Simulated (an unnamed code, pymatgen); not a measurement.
**From a powder pattern to the unit cell**

The list is the powder pattern of one crystalline phase, taken with Cu Kα (mean) X-rays, λ = 1.54184 Å. It contains Pb, Ca, S and O.

Calculated pattern (pymatgen): kinematic powder X-ray diffraction, neutral independent atoms without anomalous dispersion, Lorentz-polarisation factor of an unpolarised beam without monochromator, no thermal factor. Listed are lines of intensity 2 or more between 5° and 60°, the first 28.

```tsv
2θ (°)	d (Å)	I
11.090	7.9780	64.3
16.009	5.5363	40.9
19.517	4.5484	41.6
22.286	3.9890	13.5
22.810	3.8986	11.9
25.429	3.5027	15.8
27.561	3.2364	32.2
27.992	3.1876	32.4
30.193	2.9600	45.6
32.103	2.7881	100.0
32.341	2.7682	50.2
33.703	2.6593	3.0
34.289	2.6152	10.4
36.068	2.4902	25.0
37.519	2.3971	17.9
39.630	2.2742	6.7
39.944	2.2571	6.1
41.086	2.1969	8.2
41.583	2.1718	9.6
44.362	2.0420	7.1
45.476	1.9945	16.9
46.213	1.9644	68.9
46.593	1.9493	17.2
47.405	1.9178	2.5
48.048	1.8936	4.2
48.515	1.8765	6.4
49.384	1.8454	2.5
49.579	1.8387	5.0
```

Find the lattice, the cell and the symmetry.

The lines index on orthorhombic axes, where 1/d² = h²/a² + k²/b² + l²/c². Least squares over the listed lines gives 1/a² = 0.065794, 1/b² = 0.032626 and 1/c² = 0.015711 Å⁻².

```
2θ (°)  1/d² obs  hkl  1/d² calc
11.090   0.01571  001    0.01571
16.009   0.03263  010    0.03263
19.517   0.04834  011    0.04834
22.286   0.06284  002    0.06284
22.810   0.06579  100    0.06579
25.429   0.08151  101    0.08151
27.561   0.09547  012    0.09547
27.992   0.09842  110    0.09842
30.193   0.11413  111    0.11413
32.103   0.12864  102    0.12864
32.341   0.13050  020    0.13050
33.703   0.14140  003    0.14140
34.289   0.14621  021    0.14621
36.068   0.16126  112    0.16126
37.519   0.17402  013    0.17402
39.630   0.19335  022    0.19335
39.944   0.19630  120    0.19630
41.086   0.20719  103    0.20719
```

(The table shows the first 18 lines; the rest index alike.) Cell: a = 3.8986 Å, b = 5.5363 Å, c = 7.9781 Å; volume 172.2 Å³. The axes may be named in another order, which changes the symbols below.

In the true structure no condition holds for general hkl: the lattice is primitive. The space group sets no further condition on zones or rows. Absences alone leave P222, P2mm, Pm2m, Pmm2 and Pmmm; intensities must choose among them.

The lines alone don't give the cell's content. In the model, 1 formula unit of Ca3PbS3O fills the cell, 21.5 Å³ a site, density 4.24 g/cm³.

Structure used (Ca3PbS3O, Pmmm (no. 47)):

```csv
site,atom,x,y,z
1a,Pb,0,0,0
2t,Ca,1/2,1/2,0.7773
1c,Ca,0,0,1/2
2s,S,1/2,0,0.2591
1g,S,0,1/2,1/2
1e,O,0,1/2,0
```

The structure is made up (other elements in a known structure type) and was relaxed with DFT (PBEsol) in that symmetry; it need not be stable. For this simulation it was changed by hand, without relaxation: all axes are scaled by 1.005.

Wall times of the underlying runs (Ca3PbS3O), all on 4 threads of Intel Xeon at 2.60GHz (Ice Lake), shared host:

| program | run | level | atoms | k-mesh | cutoff | wall time |
| --- | --- | --- | --- | --- | --- | --- |
| pymatgen | X-ray powder pattern | – | – | – | – | 1.3 s |
| unnamed code | cell relaxation | PBEsol | 8 | 7×5×4 | 420 eV | 26 s |

[Logs are printed without paths, hosts, clocks, repeated set-up lines and the standing remarks that a program may print on its own settings, such as how far it seeks lower states.]

[A formula made up here can match a known compound.]
